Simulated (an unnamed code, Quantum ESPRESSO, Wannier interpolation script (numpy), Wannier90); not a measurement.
# honeycomb Ge sheet capped with I on both sides in the unnamed code and in Quantum ESPRESSO with Wannier90, part 2 of 2

The same cell of honeycomb Ge sheet capped with I on both sides goes through two programs. Which numbers are robust?

unnamed code, and Quantum ESPRESSO with Wannier90; PBE, plane waves, spinors with spin–orbit coupling; Wannier interpolation.

So far, spin Hall conductivity: step 7 (sums over the zone) 1.00.

### 8. SCF on spinors, Quantum ESPRESSO

Level of this step: PBE plane-wave DFT on spinors with spin-orbit coupling, PseudoDojo norm-conserving fully relativistic potentials (Quantum ESPRESSO).

The second program starts from the same cell.

The input, scf.in:

```
&control
  calculation = 'scf', prefix = 'w', outdir = './tmp', pseudo_dir = './pseudo'
/
&system
  ibrav = 0, nat = 4, ntyp = 2
  ecutwfc = 66
  occupations = 'smearing', smearing = 'fd', degauss = 0.003675
  nbnd = 55
  noncolin = .true., lspinorb = .true.
/
&electrons
  conv_thr = 1e-09, mixing_beta = 0.4, mixing_mode = 'plain', electron_maxstep = 100
/
CELL_PARAMETERS angstrom
 4.30744173 -0.00000029 -0.00000000
 -2.15372061 3.73035411 0.00000000
 -0.00000000 0.00000000 18.68000000
ATOMIC_SPECIES
 Ge 1.0 Ge.upf
 I 1.0 I.upf
ATOMIC_POSITIONS crystal
 Ge 0.33333333 0.66666667 0.51828534
 Ge 0.66666667 0.33333333 0.48171466
 I 0.33333333 0.66666667 0.65547379
 I 0.66666667 0.33333333 0.34452621
K_POINTS automatic
 6 6 1 0 0 0
```

Command:

```console
OMP_NUM_THREADS=1 mpirun -n 4 pw.x -nk 4 -in scf.in > scf.out
```

Output:

```text
[excerpt: banner, timings and solver notes left out]
Program PWSCF v.7.5 starts
     bravais-lattice index     =            0
     lattice parameter (alat)  =       8.1399  a.u.
     unit-cell volume          =    2025.5498 (a.u.)^3
     number of atoms/cell      =            4
     number of atomic types    =            2
     number of electrons       =        42.00
     number of Kohn-Sham states=           55
[...]
Called by electrons:
     Called by c_bands:
     Called by *egterg:
     Called by h_psi:
     General routines
     Parallel routines
=------------------------------------------------------------------------------=
   JOB DONE.
=------------------------------------------------------------------------------=
=------------------------------------------------------------------------------=
   JOB DONE.
=------------------------------------------------------------------------------=
[key lines of the parts left out:]
!    total energy              =    -409.04621654 Ry
the Fermi energy is    -0.3766 ev
convergence has been achieved in  11 iterations
```

Read from the output:

- Fermi energy: -0.3766 eV

The run, held to time reversal, converged; its Fermi energy lies at -0.38 eV on this program's zero.

### 9. Non-self-consistent run

This interface needs every point of a uniform mesh, without symmetry, and many empty states for the outer window.

The input, nscf.in:

```
&control
  calculation = 'nscf', prefix = 'w', outdir = './tmp', pseudo_dir = './pseudo', verbosity = 'low'
/
&system
  ibrav = 0, nat = 4, ntyp = 2
  ecutwfc = 66
  occupations = 'smearing', smearing = 'fd', degauss = 0.003675
  nbnd = 127
  noncolin = .true., lspinorb = .true.
  nosym = .true., noinv = .true.
/
&electrons
  conv_thr = 1e-09, mixing_beta = 0.4, mixing_mode = 'plain', electron_maxstep = 100, diago_full_acc = .true.
/
CELL_PARAMETERS angstrom
 4.30744173 -0.00000029 -0.00000000
 -2.15372061 3.73035411 0.00000000
 -0.00000000 0.00000000 18.68000000
ATOMIC_SPECIES
 Ge 1.0 Ge.upf
 I 1.0 I.upf
ATOMIC_POSITIONS crystal
 Ge 0.33333333 0.66666667 0.51828534
 Ge 0.66666667 0.33333333 0.48171466
 I 0.33333333 0.66666667 0.65547379
 I 0.66666667 0.33333333 0.34452621
K_POINTS crystal
16
 0.0000000000 0.0000000000 0.0000000000 0.06250000
 0.0000000000 0.2500000000 0.0000000000 0.06250000
 0.0000000000 0.5000000000 0.0000000000 0.06250000
 ... (the rest of the uniform mesh)
```

Command:

```console
OMP_NUM_THREADS=1 mpirun -n 4 pw.x -nk 4 -in nscf.in > nscf.out
```

Output:

```text
[excerpt: banner, timings and solver notes left out]
[banner, memory and clock lines left out]
     bravais-lattice index     =            0
     lattice parameter (alat)  =       8.1399  a.u.
     unit-cell volume          =    2025.5498 (a.u.)^3
     number of atoms/cell      =            4
     number of atomic types    =            2
     number of electrons       =        42.00
     number of Kohn-Sham states=          127
     kinetic-energy cutoff     =      66.0000  Ry
     charge density cutoff     =     264.0000  Ry
[...]
10.9395  10.9395  11.4389  11.4389  11.5650  11.5650  12.3362  12.3362
    12.4639  12.4639  12.8227  12.8227  12.8705  12.8705  13.3706  13.3706
    13.5181  13.5181  13.8042  13.8042  13.8991  13.8991  14.5980  14.5980
    14.6579  14.6579  14.8401  14.8401  15.1027  15.1027  15.1932  15.1932
    15.3064  15.3064  15.7584  15.7584  15.8783  15.8783  16.6031
     the Fermi energy is    -0.4512 ev
     (compare with:    -0.3766 eV, computed in scf)
     XML data file, pseudopotentials, collected wavefunctions
```

### 10. Overlaps, projections and spin matrices

Overlaps between neighbouring points give spreads and the position operator; the spin matrices serve the spin current.

The input, pw2wan.in:

```
&inputpp
  outdir = './tmp', prefix = 'w', seedname = 'w'
  write_mmn = .true., write_amn = .true., write_spn = .true., spn_formatted = .true.
/
```

Command:

```console
OMP_NUM_THREADS=1 mpirun -n 4 pw2wannier90.x -in pw2wan.in > pw2wannier90.out
```

Output:

```text
[excerpt: banner, timings and solver notes left out]
[banner, memory and clock lines left out]
     Reading nscf_save data
     ./tmp/w.save/
     IMPORTANT: XC functional enforced from input :
     Exchange-correlation= PBE
                           (   1   4   3   4   0   0   0)
     Any further DFT definition will be discarded
     Please, verify this is what you really want
     Reading collected, re-writing distributed wavefunctions
      Spin CASE ( non-collinear )
  Wannier mode is: standalone
  -----------------
  *** Reading nnkp
  -----------------
[...]
-0.000005    0.577353    2.247615  1  1  1    1.000000
[... cut ...]
  *** Compute  A projections
  Number of local k points =       16
  AMN calculated
  ---------------
  *** Compute  M
  ---------------
  Number of local k points =       16
  MMN calculated
  ------------------
  *** Compute  Spin
  ------------------
  Number of local k points =       16
  SPIN calculated
  *** Orbital terms are not computed
  *** SHC terms are not computed
  ----------------
  *** Write bands
  ----------------
  *** Plot info is not printed
  *** Parity info is not printed
  ------------
  *** Stop pp
  ------------
     Internal routines:
     Internal routines:
```

### 11. Wannier90

The subspace is chosen for smoothness across the zone with the frozen states kept; with no localisation steps the functions are the projections of the trial orbitals on that subspace.

The input, w.win:

```
num_wann = 32
num_bands = 107
exclude_bands = 1-20
dis_win_max = 15.54
dis_froz_max = 2.78
dis_num_iter = 100
dis_conv_tol = 1e-7
dis_mix_ratio = 0.8
num_iter = 0
conv_tol = 1e-6
conv_window = 4
num_print_cycles = 50
guiding_centres = true
spinors = true
spn_formatted = true
write_u_matrices = true
begin projections
f=0.333333,0.666667,0.518285:s;p
f=0.666667,0.333333,0.481715:s;p
f=0.333333,0.666667,0.655474:s;p
f=0.666667,0.333333,0.344526:s;p
end projections
begin unit_cell_cart
ang
 4.30744173 -0.00000029 -0.00000000
 -2.15372061 3.73035411 0.00000000
 -0.00000000 0.00000000 18.68000000
end unit_cell_cart
begin atoms_frac
Ge 0.33333333 0.66666667 0.51828534
Ge 0.66666667 0.33333333 0.48171466
I 0.33333333 0.66666667 0.65547379
I 0.66666667 0.33333333 0.34452621
end atoms_frac
mp_grid = 4 4 1
begin kpoints
 0.0000000000 0.0000000000 0.0000000000
 0.0000000000 0.2500000000 0.0000000000
 0.0000000000 0.5000000000 0.0000000000
 ... (the rest of the uniform mesh)
end kpoints
```

Command:

```console
OMP_NUM_THREADS=1 mpirun -n 4 wannier90.x w > wannier90.out
```

Output:

```text
[excerpt: banners, tables of k-points and intermediate centres left out]
                                    SYSTEM
                                    ------
                              Lattice Vectors (Ang)
                    a_1     4.307442  -0.000000  -0.000000
                    a_2    -2.153721   3.730354   0.000000
                    a_3    -0.000000   0.000000  18.680000
                   Unit Cell Volume:     300.15551  (Ang^3)
                        Reciprocal-Space Vectors (Ang^-1)
                    b_1     1.458681   0.842170   0.000000
[...]
 All done: wannier90 exiting
```

This step gave:

* gauge-invariant spread: 43.48 Å²
* diagonal spread: 0.08495 Å²
* off-diagonal spread: 20.35 Å²
* total spread: 63.92 Å²

Interpolated by postw90 (geninterp) along a path through the zone, the model misses the run's bands near the Fermi energy by 32 meV r.m.s. (149 meV at most).

### 12. Sums over the zone

The same sums are made on Wannier90's model.

A script takes Wannier90's subspace and gauge as they are, with no iterations of its own, and reads the exact spin matrices. Pairs of states closer than 0.02 eV are damped in the spin and orbital sums (the key broadening serves the optics alone). Meshes are rounded to multiples of the Wannier mesh, and the results are averaged over the point group, which imposes its zeros and equalities. The cell holds 18.7 Å along the normal, vacuum included. Logs give S/cm of that cell; tables and results give the sheet's conductance, and components with a current or field along the normal have no meaning.

The input, berry.in:

```
seed = w
model = wannier90
reduce_mesh = true
fermi_energy = -0.42280
temperature = 300
threads = 4
meshes = 44 44 1  92 92 1  140 140 1
outer_window = -13.56 15.54
frozen_window = -13.56 2.78
broadening = 0.2
```

Command:

```console
python berry.py berry.in
```

Output:

```text
Wannier interpolation of Berry-phase quantities

 bands 107, functions 32, k-points 16 (4 4 1), neighbours 8
 states in the outer window: 102 to 106; frozen: 26 to 30
 subspace: Omega_I = 43.4827 A^2 [...]; least singular value of the projections 5.75e-01; [...]; share on the trial orbitals 0.9395
 total spread 63.9171 A^2
   n      centre (A)                     spread (A^2)
   1    0.0000    2.4869    9.6727     1.5954
   2    0.0000    2.4869    9.6727     1.5954
   3    0.0000    2.4869    9.4424     2.5469
   4    0.0000    2.4869    9.4424     2.5469
   5    0.0000    2.6329    9.7683     2.2441
   6    0.0000    2.6329    9.7683     2.2441
[...]
sums are averaged over 24 operations of the point group (12 with time reversal)
 model ready after 1 s

 anomalous Hall conductivity at the Fermi level (S/cm)
   mesh            T = 0: yz          zx          xy    |  T: yz          zx          xy       seconds   points summed
   44   44    1          0.0         0.0         0.0  |         0.0         0.0         0.0       1.1      1936
   92   92    1          0.0         0.0         0.0  |         0.0         0.0         0.0       0.5       896
  140  140    1          0.0         0.0         0.0  |         0.0         0.0         0.0       1.1      1920
 mesh 44 44 1: spin Hall z:xy x:yz y:zx     204.8       1.8     -14.2; orbital    -182.7     -31.3    -148.3; Nernst   0.000   0.000   0.000
 mesh 92 92 1: spin Hall z:xy x:yz y:zx     205.0       1.8     -14.3; orbital    -180.2     -31.2    -146.5; Nernst   0.000   0.000   0.000
 mesh 140 140 1: spin Hall z:xy x:yz y:zx     205.0       1.8     -14.3; orbital    -180.2     -31.2    -146.6; Nernst   0.000   0.000   0.000
 largest part removed by the averaging on the shifted mesh 44 44 1 (noise of model and mesh): ahc 0, shc 0, ohc 3

 at the Fermi level, T = 300 K: states below 21.999, density of states 0.040 /eV a cell
[...]
plasma energies xx yy zz (eV):    0.088    0.088    0.000
[...]
spin Hall conductivity ((hbar/e) S/cm); rows current, columns field
   x        -8.6        0.0        0.0
             0.0        8.6        1.8
             0.0       14.3        0.0
   y         0.0        8.6       -1.8
             8.6        0.0        0.0
           -14.3        0.0        0.0
   z         0.0      205.0        0.0
          -205.0        0.0        0.0
             0.0        0.0        0.0
 orbital (atom-centred) Hall conductivity ((hbar/e) S/cm); rows current, columns field
   x       -25.8        0.0        0.0
             0.0       25.8      -31.2
             0.0      146.6        0.0
   y         0.0       25.8       31.2
            25.8        0.0        0.0
          -146.6        0.0        0.0
   z         0.0     -180.2        0.0
           180.2        0.0        0.0
             0.0        0.0        0.0
[...]
done after 3 s
```

Elapsed: 3.8 s, on 4 threads; peak memory 0.18 GiB.

The model follows the run's bands within 1.7 eV of the Fermi energy to 32 meV r.m.s. and 149 meV at worst, inside the 50 and 400 meV that were set as limits.

On the meshes from coarse to fine the spin Hall component z:xy at 300 K reads 0.988, 0.988 and 0.988 (hbar/e) e²/h. The last step changes it by under 1 %, so at the Fermi energy the sum has settled for this model.

### 13. Side by side

Potentials: PAW in the unnamed code, norm-conserving in Quantum ESPRESSO. Cutoffs 420 and 898 eV, self-consistent meshes 6×6×1 and 6×6×1, smearing 0.05 and 0.05 eV.

```csv
quantity,unnamed code,Quantum ESPRESSO
spin Hall conductivity ((hbar/e) e²/h),1.003,0.988
"miss along the path near the Fermi energy, r.m.s. (eV)",0.02542,0.0325
```

The runs together. Spin Hall conductivity against shift of the Fermi energy, zero at the neutral filling; values in (hbar/e) e²/h:

```csv
shift of the Fermi energy (eV),unnamed code,Quantum ESPRESSO
-1.50,0.728,0.754
-1.40,0.655,0.693
-1.30,0.635,0.644
-1.20,0.584,0.601
-1.10,0.487,0.517
-1.00,0.305,0.374
-0.90,-0.148,0.057
-0.80,-0.382,-0.319
-0.65,-0.201,-0.244
-0.55,-0.207,-0.203
-0.45,-0.228,-0.223
-0.35,-0.213,-0.235
-0.25,0.02,-0.127
-0.15,0.71,0.352
-0.05,0.995,0.946
0.00,1.00,0.988
0.05,1.00,0.995
0.15,0.952,0.986
0.25,0.687,0.827
0.35,0.447,0.552
0.45,0.305,0.367
0.55,0.22,0.257
0.65,0.166,0.19
0.80,0.115,0.131
0.90,0.089,0.101
1.00,0.078,0.082
1.10,0.075,0.076
1.20,0.075,0.076
1.30,0.077,0.078
1.40,0.08,0.08
1.50,0.084,0.084
```

### 14. A check by hand

The log gives 205.0 (ħ/e) × S/cm for a cell 18.68 Å high. A sheet's conductance is that value times the height: 205.0 S/cm × 18.68×10⁻⁸ cm = 3.829×10⁻⁵ S. One quantum is e²/h = 3.874×10⁻⁵ S, so the sheet carries 0.988 (ħ/e) × e²/h, whatever the vacuum.

### 15. What came out

| Quantity | Value |
| --- | --- |
| spin Hall conductivity, the unnamed code | 1.003 (hbar/e) e²/h |
| spin Hall conductivity, Quantum ESPRESSO | 0.988 (hbar/e) e²/h |
| direct gap between filled and empty bands | open |
| Z₂ index of the sheet | 1 |

**Reading.** The spin Hall conductivities, 1.00 and 0.988, differ by 1.5 % of the larger. The Z₂ index is 1: the filled bands are those of a quantum spin Hall system, with protected edge states across the direct gap. Semilocal functionals can invert narrow gaps falsely. With the Fermi energy in the gap the spin Hall conductance would be exactly 1 in these units if the spin along the normal were conserved; the sum gives 1.00. Mixing of the spin by spin–orbit coupling, thermal occupation across a small gap and the errors of the model all move it. The zeros of the two scans lie at different places in the gap, so features outside it appear shifted against each other. Both models are summed by one script on like meshes, so this tests the states and the Wannier functions, not the sum. The spin operators differ too: projected for the unnamed code, exact for Quantum ESPRESSO. The orbital Hall values in the logs, -0.871 and -0.869, use the same shells but different trial orbitals. Only the intrinsic part is computed; wherever there are carriers, scattering adds side-jump and skew parts of either sign.

[Logs and program files are shortened in this print: banners, set-up blocks, solver, clock and traceback lines can be left out without a mark of their own.]

[Logs are printed without paths, hosts, clocks, repeated set-up lines and the standing remarks that a program may print on its own settings, such as how far it seeks lower states.]

[Hosts, paths, dates, database ids (printed as entryN), source tags and the programs' standing remarks are cut or masked in the printed files.]

[Where a cell is said to come from a database of computed structures, the database is the Materials Project.]

[Lattice constants of own cells that a recipe calls measured were typed without a cited source.]
